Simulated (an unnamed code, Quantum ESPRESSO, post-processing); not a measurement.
# 5 layers of CaO(001) between Mo(100) leads: ballistic transmission, part 4 of 4

How well does the junction conduct in the ballistic limit? It is: 5 layers of CaO(001) between Mo(100) leads.

Quantum ESPRESSO 7.5; plane-wave DFT, PBE, GBRV ultrasoft pseudopotentials; cross-check by the unnamed code with PAW datasets.

So far. Step 3 (The open system): At no point does T exceed the number of channels. Step 5 (Transmission with pwcond.x, with ikind = 2): The message: “init_orbitals (1): Too big atomic spheres”. ikind = 2 asks for a second, right-hand lead, for which no boundary (bdr) or run was given; ikind = 1 fits one lead on both sides.

## 6. The same in the unnamed code

As a check, the same structure is run in the unnamed code.

Level of this step: plane-wave DFT, PBE, unnamed-code PAW (unnamed code).

input.yaml reads:

```yaml
crystal:
  lattice:
    - [3.16, 0.0, 0.0]
    - [0.0, 3.16, 0.0]
    - [0.0, 0.0, 46.2]
  atoms:
    - { symbol: Mo, position: [0.0, 0.0, 0.0] }
    - { symbol: Mo, position: [0.5, 0.5, 0.0341991342] }
    - { symbol: Mo, position: [0.0, 0.0, 0.0683982684] }
    - { symbol: Mo, position: [0.5, 0.5, 0.1025974026] }
    - { symbol: Mo, position: [0.0, 0.0, 0.1367965368] }
    - { symbol: Mo, position: [0.5, 0.5, 0.170995671] }
    - { symbol: Mo, position: [0.0, 0.0, 0.2051948052] }
    - { symbol: Mo, position: [0.5, 0.5, 0.2393939394] }
    - { symbol: Mo, position: [0.0, 0.0, 0.2735930736] }
    - { symbol: Mo, position: [0.5, 0.5, 0.3077922078] }
    - { symbol: O, position: [0.5, 0.5, 0.3575757576] }
    - { symbol: Ca, position: [0.0, 0.0, 0.3575757576] }
    - { symbol: O, position: [0.0, 0.0, 0.4116883117] }
    - { symbol: Ca, position: [0.5, 0.5, 0.4116883117] }
    - { symbol: O, position: [0.5, 0.5, 0.4658008658] }
    - { symbol: Ca, position: [0.0, 0.0, 0.4658008658] }
    - { symbol: O, position: [0.0, 0.0, 0.5199134199] }
    - { symbol: Ca, position: [0.5, 0.5, 0.5199134199] }
    - { symbol: O, position: [0.5, 0.5, 0.574025974] }
    - { symbol: Ca, position: [0.0, 0.0, 0.574025974] }
    - { symbol: Mo, position: [0.5, 0.5, 0.6238095238] }
    - { symbol: Mo, position: [0.0, 0.0, 0.658008658] }
    - { symbol: Mo, position: [0.5, 0.5, 0.6922077922] }
    - { symbol: Mo, position: [0.0, 0.0, 0.7264069264] }
    - { symbol: Mo, position: [0.5, 0.5, 0.7606060606] }
    - { symbol: Mo, position: [0.0, 0.0, 0.7948051948] }
    - { symbol: Mo, position: [0.5, 0.5, 0.829004329] }
    - { symbol: Mo, position: [0.0, 0.0, 0.8632034632] }
    - { symbol: Mo, position: [0.5, 0.5, 0.8974025974] }
    - { symbol: Mo, position: [0.0, 0.0, 0.9316017316] }
    - { symbol: Mo, position: [0.5, 0.5, 0.9658008658] }
kpoints:
  mp_grid: { grid: [8, 8, 1] }
hamiltonian:
  xc: pbe
scf:
  occupations: { method: fermi_dirac, width: 0.1 }
  convergence: { dr2_threshold: 1.0e-08 }
output:
  transmission: { leads: [[0, 2]], e_range: [-0.4, 0.4], de: 0.4, kmesh: [10, 10] }
  write_potential: true
  write_density: true
  volumetric_format: npy
  elf: true
```

Run with:

```sh
> dft run input.yaml --threads 4 --pin off --max-ram 8192MiB --backend cpu --events-out ev --progress --plain --runs-dir out
```

Numbers of over 12 decimals in the logs are rounded to 6 here.

The program printed:

```text
Engine: dft, aarch64-unknown-linux-gnu
Pseudopotentials: kind: paw
Pseudopotential: Mo, paw, valence charge 14, recommended cutoff 420 eV (normal), Mo.paw
Pseudopotential: O, paw, valence charge 6, recommended cutoff 420 eV (normal), O.paw
Pseudopotential: Ca, paw, valence charge 10, recommended cutoff 420 eV (normal), Ca.paw
Functional definition: PBE
  parameter kappa = 0.804
  parameter beta = 0.066725
  exchange = pbe_x(kappa = kappa, mu = beta*pi^2/3)
  correlation = pbe_c(beta = beta)
Crystal: 31 atoms, lattice volume = 461.335 Å³
Basis set: ecut = 420 eV, 9083 PW (Γ)
Bands: 225, of which v1, the nominal top of the filled ones, is band 187 counted from 1 (186 counted from 0)
Symmetry: 16 space group operations
Space group: P4/mmm (ITA 123), of the structure as read, at distance tolerance 7.7e-5 Å
k-points: 15 of 64
Non-local potential: Mo, projectors of the file, l = 0: 3, l = 1: 2, l = 2: 2, l = 3: 1
Non-local potential: O, projectors of the file, l = 0: 2, l = 1: 2, l = 2: 1
Non-local potential: Ca, projectors of the file, l = 0: 3, l = 1: 2, l = 2: 2
PAW form: soft (Blöchl's): semilocal exchange-correlation on the pseudo side does not see the compensation charge
PAW one-centre angular grid: Mo, 590 points (default); XC on 64 Gauss nodes
PAW one-centre angular grid: O, 110 points (default); XC on 64 Gauss nodes
PAW one-centre angular grid: Ca, 110 points (default); XC on 64 Gauss nodes
Initial density: superposition of atomic densities (neutral atoms: chi_scale 0, normalization atom), corrected by the library's trained network
Initial wavefunctions: pseudopotential atomic-orbital guess
Functional: x = pbe(κ = 0.804, μ = 0.219515), c = pbe(β = 0.066725)
SCF iter   1: F=—  HF=-116011.355998 eV  |F-HF|=—  |Δ(HF+E_count)|=         —  Δρ=1.49e-2  dr2=7.95e1  ethr=1.77e-3  ⟨swp⟩=7.3  Hψ=12860  notcnv=0
preconditioner: auto → Kerker (q_TF=auto, 2.635 Å⁻¹)  [metal: Δε(μ)=0.017 eV  Ē_g=8.241 eV  σ=0.100 eV  W_gap=0.04  n_scr=138 (ndim 8)  ℏωp=24.2 eV  f_vac=0.000  D(μ)=14.54/eV (n_scr^D=110)]
SCF iter   2: F=—  HF=-116011.091746 eV  |F-HF|=—  |Δ(HF+E_count)|=   2.64e-1  Δρ=7.09e-3  dr2=2.66e1  ethr=1.77e-3  ⟨swp⟩=1.0  Hψ=3885  notcnv=0
SCF iter   3: F=—  HF=-116010.989924 eV  |F-HF|=—  |Δ(HF+E_count)|=   1.02e-1  Δρ=1.80e-3  dr2=1.91e-1  ethr=1.77e-3  ⟨swp⟩=1.0  Hψ=3375  notcnv=0
SCF iter   4: F=—  HF=-116010.983754 eV  |F-HF|=—  |Δ(HF+E_count)|=   6.17e-3  Δρ=1.02e-3  dr2=5.24e-1  ethr=5.09e-5  ⟨swp⟩=1.1  Hψ=3818  notcnv=0
SCF iter   5: F=—  HF=-116010.980055 eV  |F-HF|=—  |Δ(HF+E_count)|=   3.70e-3  Δρ=6.80e-4  dr2=1.14e-1  ethr=5.09e-5  ⟨swp⟩=1.3  Hψ=3458  notcnv=0
SCF iter   6: F=—  HF=-116010.977542 eV  |F-HF|=—  |Δ(HF+E_count)|=   2.51e-3  Δρ=4.95e-4  dr2=4.19e-2  ethr=3.06e-5  ⟨swp⟩=1.3  Hψ=3382  notcnv=0
SCF iter   7: F=—  HF=-116010.975946 eV  |F-HF|=—  |Δ(HF+E_count)|=   1.60e-3  Δρ=3.07e-4  dr2=6.07e-2  ethr=1.12e-5  ⟨swp⟩=1.2  Hψ=3383  notcnv=0
SCF iter   8: F=—  HF=-116010.975023 eV  |F-HF|=—  |Δ(HF+E_count)|=   9.23e-4  Δρ=3.28e-4  dr2=5.35e-2  ethr=1.12e-5  ⟨swp⟩=1.0  Hψ=3477  notcnv=0
SCF iter   9: F=—  HF=-116010.973467 eV  |F-HF|=—  |Δ(HF+E_count)|=   1.56e-3  Δρ=3.85e-4  dr2=7.05e-3  ethr=1.12e-5  ⟨swp⟩=1.1  Hψ=3721  notcnv=0
SCF iter  10: F=—  HF=-116010.972768 eV  |F-HF|=—  |Δ(HF+E_count)|=   6.99e-4  Δρ=1.79e-4  dr2=1.11e-3  ethr=1.89e-6  ⟨swp⟩=2.0  Hψ=4392  notcnv=0
SCF iter  11: F=—  HF=-116010.972594 eV  |F-HF|=—  |Δ(HF+E_count)|=   1.74e-4  Δρ=9.50e-5  dr2=3.50e-4  ethr=2.97e-7  ⟨swp⟩=2.0  Hψ=4492  notcnv=0
SCF iter  12: F=—  HF=-116010.972517 eV  |F-HF|=—  |Δ(HF+E_count)|=   7.74e-5  Δρ=5.93e-5  dr2=1.08e-4  ethr=9.37e-8  ⟨swp⟩=2.0  Hψ=4675  notcnv=0
SCF iter  13: F=—  HF=-116010.972491 eV  |F-HF|=—  |Δ(HF+E_count)|=   2.59e-5  Δρ=5.86e-5  dr2=3.61e-5  ethr=2.88e-8  ⟨swp⟩=2.0  Hψ=4245  notcnv=0
SCF iter  14: F=—  HF=-116010.972473 eV  |F-HF|=—  |Δ(HF+E_count)|=   1.82e-5  Δρ=1.94e-5  dr2=6.91e-6  ethr=9.64e-9  ⟨swp⟩=2.0  Hψ=4022  notcnv=0
SCF iter  15: F=—  HF=-116010.973021 eV  |F-HF|=—  |Δ(HF+E_count)|=   5.48e-4  Δρ=6.28e-6  dr2=7.40e-7  ethr=1.85e-9  ⟨swp⟩=2.0  Hψ=4256  notcnv=0
SCF iter  16: F=—  HF=-116010.973021 eV  |F-HF|=—  |Δ(HF+E_count)|=   6.07e-8  Δρ=5.66e-6  dr2=2.87e-7  ethr=1.98e-10  ⟨swp⟩=2.0  Hψ=4802  notcnv=0
SCF iter  17: F=—  HF=-116010.973021 eV  |F-HF|=—  |Δ(HF+E_count)|=   3.80e-8  Δρ=1.63e-6  dr2=2.03e-8  ethr=7.69e-11  ⟨swp⟩=2.0  Hψ=4719  notcnv=0
SCF iter  18: F=-116010.973021 eV  HF=-116010.973021 eV  |F-HF|=7.57e-10  |Δ(HF+E_count)|=   2.62e-9  Δρ=3.50e-7  dr2=1.43e-9  ethr=2.67e-12  ⟨swp⟩=3.6  Hψ=6798  notcnv=0
SCF 1 converged in 18 iterations: F = -116010.973021 eV  dr2 = 1.43e-9
  greatest PAW one-centre occupation: 0.998 electrons in one spin orbital (limit 2), on the Mo atom at site 21 (counted from 0), in its partial waves of l = 0
transmission: 185 of 1848 steps passed
transmission: 370 of 1848 steps passed
[...]
transmission: 1848 of 1848 steps passed
SCF converged after 18 iterations
Free energy (F): -116010.973021 eV
Harris-Foulkes:  -116010.973021 eV  (|F-HF|=7.57e-10)
Internal energy: -116010.399666 eV  (E = F + TS)
E sigma→0 (E₀):  -116010.686343 eV
Entropy (-TS):   -0.573355 eV (-18.495 meV/atom)
Fermi energy:    18.094568 eV
--- Per-component energies (eV) ---
  E_band       = -1893.050376
  E_kinetic    = 11554.767360
  E_local      = -62387.856535  (includes V_loc(G=0)·N_el)
  E_nonlocal   = 3557.025918
  E_hartree    = 27531.176583
  E_xc         = -4922.432503
  E_vxc        = -6154.860873  (∫ρ·V_xc dr)
  E_paw        = -72309.600564  (= ΣΔE_a)
  E_vpaw       = -3524.494518  (= ΣTr[D̂ρ^β])
  E_aug_tail   = 0.013182  (compensation charges beyond the density's cutoff)
  E_ewald      = -19033.493107
  E_smearing   = -0.573355  (= −TS)
  E_closure    = 0.000000  (closes the sum)
  Σ components = -116010.973021   (vs F -116010.973021, Δ=0.00e0)
--- Band table (eV; the first three rows and the last of 15) ---
  k-point 0: bands = [... 183 lower, 17.4603, 17.5494, 17.5588, 17.6986, 17.6986, 17.8121, 17.9876, 17.9876, ... 34 higher]
  k-point 1: bands = [... 183 lower, 17.7630, 17.8014, 17.9694, 17.9755, 18.0736, 18.0798, 18.1038, 18.1379, ... 34 higher]
  k-point 2: bands = [... 183 lower, 17.6124, 17.6679, 18.0179, 18.0496, 18.2797, 18.3392, 18.3398, 18.4334, ... 34 higher]
  k-point 14: bands = [... 183 lower, 19.2366, 19.2366, 19.2893, 19.2893, 19.6840, 19.6840, 19.7786, 19.7839, ... 34 higher]
--- Transmission ---
  basis      : 89 plane waves across, 88 finite elements along
  points     : 21, standing for a mesh of 10 x 10
  energies   : 3 from -0.400000 to 0.400000 eV about the Fermi level, 0.400000 eV apart; the leads are filled to 0.000000 eV, and channels, transmission and decay are at 0.000000 eV
  crystal 0  : Mo2, at the sites [0, 2], period 3.1600 Å, over 33.18 Å; its Hamiltonian steps by up to 3.4 meV
    offset         : up to 0.0000 Å between an atom of the period and one for which it stands
    channels       : 1.620000e0 a spin
    conductance    : none, the energies end too early or step too widely for 300 K: set another output.transmission.e_range or a lower de, or, where they end at an eighth of basis.ecutwfc, a higher one
    slowest decay  : 0.0645 /Å at (0.5000, 0.2000)
  junction   : crystal 0 to crystal 0, -1.49 to 41.55 Å
    transmission   : 1.211557e-4 a spin
    conductance    : none, the energies end too early or step too widely for 300 K: set another output.transmission.e_range or a lower de, or, where they end at an eighth of basis.ecutwfc, a higher one
```

Wall time 70 s (4 threads of Arm Neoverse V2, shared host); peak memory 2.7 GiB; 4.4 min of CPU time.

Numbers from this step:

* free energy: -116010.9730 eV
* energy at zero smearing: -116010.6863 eV
* smearing term TS: 0.5734 eV
* Fermi energy: 18.09 eV
* symmetry operations: 16
* transmission at the Fermi level, one spin: 1.21e-4
* step of the lead's Hamiltonian over a period: 3.4 meV

Per spin; mean over the k mesh across the current. Transmission, zone mean against energy, zero at the Fermi level:

| energy (eV) | transmission, zone mean |
| --- | --- |
| -0.400 | 4.4e-5 |
| 0.000 | 1.2e-4 |
| 0.400 | 3.9e-4 |

Per spin; mean over the k mesh across the current. The open channels, zone mean by energy, zero at the Fermi level:

| energy (eV) | open channels, zone mean |
| --- | --- |
| -0.400 | 1.46 |
| 0.000 | 1.62 |
| 0.400 | 2.02 |

ELF in the ca plane at fractional y = 0.500, with atoms of Mo and O and Ca within 0.2 Å of it. It is the smooth field of the valence electrons, not physical close to the nuclei.

Ten even steps from '0' (0.03) to '9' (0.85), each cell a mean:
```
32234444432234444432332111110000000000111100
23322454323323454234421257862003552014787620
68873243378862342478851589995049998227999840
76574132375673231574761685595179999328847941
77784242387772341586861597895169999328978941
46652353256642453367641379984027985016999730
21123454321124444322221134431000110002454310
53345444543345434433442000000000000000000000
```
Columns run along c (16.0 Å, from fractional 0.16 to 0.51 of the cell), rows up along a (3.2 Å). Atoms in or near the plane, at fractional coordinates: Mo at (0.17, 0.50), Mo at (0.24, 0.50), Mo at (0.31, 0.50), O at (0.36, 0.50), Ca at (0.41, 0.50), O at (0.47, 0.50).

Valence density in the ca plane at fractional y = 0.500, with atoms of Mo and O and Ca within 0.2 Å of it. It is the smooth field of the valence electrons, not physical close to the nuclei.

Ten even steps from '0' (0.0 e/Å³) to '9' (7.0 e/Å³), each cell a mean:
```
00000000000000000000000000000000000000000000
00000000000000000000000011100000011000000011
10002420001353100134200146520000256410000366
20015961002796200279510279830000389720001599
20014741001675100157300268730000378620001488
00001110000121000011100023210000123200000133
00000000000000000000000000000000000000000000
00000000000000000000000000000000000000000000
```
Columns run along c (16.0 Å, from fractional 0.43 to 0.77 of the cell), rows up along a (3.2 Å). Atoms in or near the plane, at fractional coordinates: O at (0.47, 0.50), Ca at (0.52, 0.50), O at (0.57, 0.50), Mo at (0.62, 0.50), Mo at (0.69, 0.50), Mo at (0.76, 0.50).

The unnamed code finds T = 1.2e-4 against pwcond's 1.3e-4.

## 7. All levels side by side

All levels:

| step | T at the Fermi level (per spin) | conductance (G0) | r.m.s. T(E) from the first | CPU time of the step (s) | peak memory (GiB) |
| --- | --- | --- | --- | --- | --- |
| unnamed code | 1.21e-4 | - | 0 | 261.3 | 2.698 |
| pwcond | 1.33e-4 | 1.33e-4 | 2.54e-5 | - | - |
| pwcond, changed setting | 1.33e-4 | 1.33e-4 | 2.42e-5 | - | - |

Per spin; mean over the k mesh across the current. The transmission, zone mean by energy, zero at the Fermi level:

| energy (eV) | unnamed code | pwcond | pwcond, changed setting |
| --- | --- | --- | --- |
| -0.400 | 4.4e-5 | 4.8e-5 | 4.9e-5 |
| 0.000 | 1.2e-4 | 1.3e-4 | 1.3e-4 |
| 0.400 | 3.9e-4 | 4.3e-4 | 4.3e-4 |

## 8. The arithmetic

The Landauer sum over the mesh, Σ w T = 0.0400 × 0.00162 + 0.0100 × 0.00592 + 0.0400 × 9.46e-05 + … = 1.33e-4.

G = 0.000133 × 77.48 µS = 0.0103 µS a cell. Times the area of 9.986 Å², the resistance-area product is A/G = 9693 fΩ m², the leads' contact resistance included.

## 9. What came out

- conductance from T at the Fermi level, a cell (G₀ = 2e²/h): 1.3e-4 G₀
- conductance per area: 0.103 S/μm²
- lead channels per spin: 1.62
- the same conductance by the unnamed code: 1.2e-4 G₀

In words: The junction conducts 1.3e-4 G₀ a cell at the Fermi level (PBE, GBRV ultrasoft). At the Fermi level the junction passes 0.0082 % of what the leads offer, the tunnelling regime. At the Fermi level pwcond and the unnamed code differ by 9.7 %. Points with over 2.5 times the mean carry 93 % of T, so the mean leans on few points, and the mesh was not tested. Over -0.4 to 0.4 eV, T lies between 4.8e-5 and 4.3e-4 per spin. The geometry is as built, not relaxed, and the leads are short. A semilocal barrier gap is too small, so real barriers mostly pass less. The runs have no spin polarisation, although Mo can carry a moment.

[Logs are printed without paths, hosts, clocks, repeated set-up lines and the standing remarks that a program may print on its own settings, such as how far it seeks lower states.]

[Hosts, paths, dates, database ids (printed as entryN), source tags and the programs' standing remarks are cut or masked in the printed files.]

[Maps of the electrostatic potential energy from the unnamed code leave out the sawtooth potential of an applied field or a dipole correction, so their vacuum need not be flat; planar profiles and work functions include it.]
